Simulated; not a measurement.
# Carbon on silicon sites of a random Si–Ge alloy: site energies and effective formation energy at 800 K

Carbon is added to silicon–germanium layers in transistors to slow the diffusion of boron and to offset strain. In a random alloy the silicon sites it can occupy are not alike. Three things are asked here of neutral carbon in a 64-atom model of the alloy. Does the number $x$ of Si atoms among the four neighbours account for the spread of the site energies, and what does it predict for a site left out of the fit? What single formation energy stands for all the sites at 800 K? How far does carbon gather on the low ones?

| quantity | symbol | value | unit | origin |
| --- | --- | --- | --- | --- |
| number of Si atoms among the 4 neighbours, withheld site (neighbours Si₃Ge, mean distance 2.376 Å) | $x_w$ | 3 | – | from the defect-free cell |
| process temperature | $T$ | 800 | K | chosen condition |
| fraction of Si among the Si and Ge atoms of the cell | $c$ | 0.516 | – | from the cell |

Constants: $k_B$ = 8.6173×10⁻⁵ eV/K.

The energies below are computed with density-functional theory (PBE) and counted from the lowest site of the set.

Sites of the fit: neighbours, mean distance to them in the defect-free cell, relaxed energy over the lowest site of the set, largest move of an atom (computed: unnamed code, Kohn-Sham DFT, PBE, PAW, plane waves; PAW set soft_1):

| neighbours | mean distance (Å) | E (eV) | largest move (Å) |
| --- | --- | --- | --- |
| SiGe₃ | 2.387 | 0.228 | 0.34 |
| Si₂Ge₂ | 2.382 | 0.133 | 0.34 |
| Si₂Ge₂ | 2.375 | 0.043 | 0.34 |
| Si₃Ge | 2.375 | 0 | 0.34 |
| Si₄ | 2.371 | 0.013 | 0.35 |

## A student's solution (it contains an error)

I fit the line $E=a+bx$ to the five sites. The means are

$$\bar x=\frac{1+2+2+3+4}{5}=2.4,\qquad \overline{E}=\frac{0.228+0.133+0.043+0+0.013}{5}=0.0834\ \text{eV}.$$

The sums of squares and products of the deviations are

$$S_{xx}=\sum(x-\bar x)^2=5.200,\qquad S_{xE}=\sum(x-\bar x)(E-\overline{E})=-0.3688\ \text{eV}.$$

Slope and intercept follow:

$$b=\frac{-0.3688}{5.200}=-0.0709\ \text{eV},\qquad a=0.0834+0.0709\times2.4=0.2536\ \text{eV}.$$

The withheld site has $x_w=3$, so

$$E_w=0.2536-0.0709\times3=0.0409\ \text{eV}.$$

In the alloy a neighbour is Si with probability $c$, so a site has $4c$ Si neighbours on average. The effective energy is the mean over the sites:

$$E_{\rm eff}=0.2536-0.0709\times4\times0.516=0.107\ \text{eV}.$$

## An energy that ignores temperature

The fit is sound, but the last step is not. The result contains no temperature, although on cooling carbon must settle on the cheapest sites. The value 0.107 eV is the mean energy $\langle E\rangle$ of carbon scattered blindly over the Si sites. In equilibrium each site counts with its Boltzmann factor.

## From site energies to one effective energy

Putting carbon on site $i$ costs

$$E_{f,i}=E_{{\rm tot},i}-E_{\rm host}+\mu_{\rm Si}-\mu_{\rm C}.$$

Only $E_{{\rm tot},i}$ differs between sites, so differences of total energy are differences of formation energy. Differences in vibrational entropy are neglected.

A site is either empty of carbon or holds one atom, which gives the occupation

$$n_i=\frac{e^{-E_{f,i}/k_BT}}{1+e^{-E_{f,i}/k_BT}}\approx e^{-E_{f,i}/k_BT}$$

in the dilute limit. With $p_i$ the fraction of sites of kind $i$, and energies counted from the common zero of the table, the mean occupation equals that of identical sites with energy

$$E_{\rm eff}=-k_BT\ln\sum_i p_i\,e^{-E_i/k_BT}.$$

For random occupation of the lattice $p_x=\binom4x c^x(1-c)^{4-x}$. With the bond-counting line, the binomial theorem closes the sum:

$$\sum_{x=0}^{4}\binom4x\left(c\,e^{-b/k_BT}\right)^x(1-c)^{4-x}e^{-a/k_BT}=e^{-a/k_BT}\left[1-c+c\,e^{-b/k_BT}\right]^4,$$

$$E_{\rm eff}=a-4k_BT\ln\left[1-c+c\,e^{-b/k_BT}\right].$$

At high temperature this tends to the student's $a+4bc$; at low temperature, with $b<0$, it tends to $a+4b$, the Si₄ site.

Dividing each term of the sum by the total shows that the neighbours of carbon are again binomially distributed, with $c$ replaced by

$$c_{\rm loc}=\frac{c\,e^{-b/k_BT}}{1-c+c\,e^{-b/k_BT}}.$$

If the energies are instead spread as a Gaussian of width $\sigma$, completing the square gives

$$\int\frac{dE}{\sqrt{2\pi}\,\sigma}\,e^{-(E-\langle E\rangle)^2/2\sigma^2-E/k_BT}=e^{-\langle E\rangle/k_BT+\sigma^2/2(k_BT)^2},$$

$$E_{\rm eff}^{G}=\langle E\rangle-\frac{\sigma^2}{2k_BT}.$$

The occupied sites then centre on $\langle E\rangle-\sigma^2/k_BT$, which must not lie below the lowest sites present. Four independent neighbours give $\sigma^2=4c(1-c)b^2$.

## The working at 800 K

The thermal energy is

$$k_BT=8.6173\times10^{-5}\times800=0.06894\ \text{eV}.$$

The Boltzmann factor for one more Si neighbour is $e^{0.0709/0.06894}=2.797$. Multiplied by $c$ it gives $0.516\times2.797=1.443$, and the bracket is $1-0.516+1.443=1.927$. Hence

$$E_{\rm eff}=0.2536-4\times0.06894\times\ln1.927=0.0727\ \text{eV}.$$

The Gaussian form gives nearly the same:

$$E_{\rm eff}^{G}=0.107-\frac{0.0709^2\times4\times0.516\times(1-0.516)}{2\times0.06894}=0.0706\ \text{eV}.$$

The Si fraction among the neighbours of carbon is

$$c_{\rm loc}=\frac{1.443}{1.927}=0.749.$$

The low sites of the table have three or four Si neighbours. Their share is $4c^3(1-c)+c^4$, about a third, for carbon placed at random. With $c_{\rm loc}$ in place of $c$ it is about three quarters.

The spread thus lowers the effective formation energy by 0.034 eV from the site mean, about half of $k_BT$. At fixed chemical potentials this raises the carbon content by a factor of $e^{0.034/0.06894}$, roughly 1.6, over that of sites which all lie at the mean energy.

## Against the computed energies

| quantity | estimate | reference | unit | estimate less reference |
| --- | --- | --- | --- | --- |
| withheld site: line against its own relaxation | 0.0409 | 0.00400 (a) | eV | +0.0369 |
| effective energy | 0.0727 | 0.0579 (b) | eV | +0.0148 |

(a) Full calculation: unnamed code, Kohn-Sham DFT, PBE, PAW, plane waves; PAW set soft_1.

(b) The binomial sum with the computed mean energy of each class of sites, the withheld site included, and the line only for classes that weren't computed.

The line puts the withheld site 0.037 eV too high. The other Si₃Ge site also lies about 0.04 eV below the line, and the one Si₄ site lies 0.043 eV above it. This could mean that the gain per Si neighbour dwindles towards Si₄. It could equally be scatter about a straight trend, for the two Si₂Ge₂ sites differ by 0.133 − 0.043 = 0.090 eV at the same count. The two Si₃Ge sites agree to 0.004 eV, but their mean distances are almost equal too, so they say little about how widely such sites scatter. Nor is the order of Si₃Ge and Si₄ settled: these sites lie within 0.013 eV of one another, and neither a denser k-mesh nor a larger cell was tried. More Si₄ and Si₃Ge sites would be needed to tell a bend from scatter.

What the count certainly misses is the difference between the two Si₂Ge₂ sites. It is more than one step of the line, and one of them has the largest residual of the fit, 0.069 eV. The cheaper one has the shorter mean distance to its neighbours. Local strain is a possible reason, since a small atom such as carbon should fit a tighter site better, but one pair of sites can't establish it: their farther surroundings may differ as well. Across the table the mean distance tends to shrink as the count grows, so the two influences can't be separated here. The count therefore follows the fall in energy from SiGe₃ to Si₃Ge without being proved its sole cause. It doesn't account for the spread between the two Si₂Ge₂ sites, and whether the fall continues to Si₄ stays open.

For the effective energy, the reference is the binomial sum with the computed mean of each class, and the line only where no site was computed. It shares most of its energies with the fit, so much of the agreement is built in. The line gives 0.0148 eV more than this reference, mainly because it sets the heavily occupied Si₃Ge class above the two sites computed for it; its Si₄ energy, below the one computed site by a similar amount, cancels part of this. Since one or two sites stand for a whole class, the difference doesn't show which of the two values is nearer to that of a large random alloy.

The reference also repeats the student's error on a small scale, by averaging energies within a class. Boltzmann weighting of the two Si₂Ge₂ sites would lower it by a few thousandths of an electronvolt and widen the miss slightly.

All this holds for neutral carbon in one small cell with fixed lattice vectors, sampled at a single k-point; another charge state can order the sites differently. It also requires carbon to move between sites. Carbon buried in the crystal is slow at 800 K, and a grown layer may keep the arrangement it received at the surface.

## Rule of thumb

When the site energies spread by about $k_BT$, the effective formation energy lies about $k_BT/2$ below their mean. The rule needs dilute, mobile defects and enough low sites that $\langle E\rangle-\sigma^2/k_BT$ stays within the range of energies present. On further cooling the lowest sites take over, and the Gaussian form goes too low.

Wall times in the study that this comes from, which may hold more runs than are used here (PBE, 64 atoms, k-mesh 1×1×1, cutoff 420 eV), all on 4 threads of Arm Neoverse V2, shared host:

| run | formula | runs | wall time |
| --- | --- | --- | --- |
| SCF and DOS | Si33Ge31 | 1 | 18 s |
| relaxation of atoms | Si32Ge31C | 6 | 54 to 57 s each |
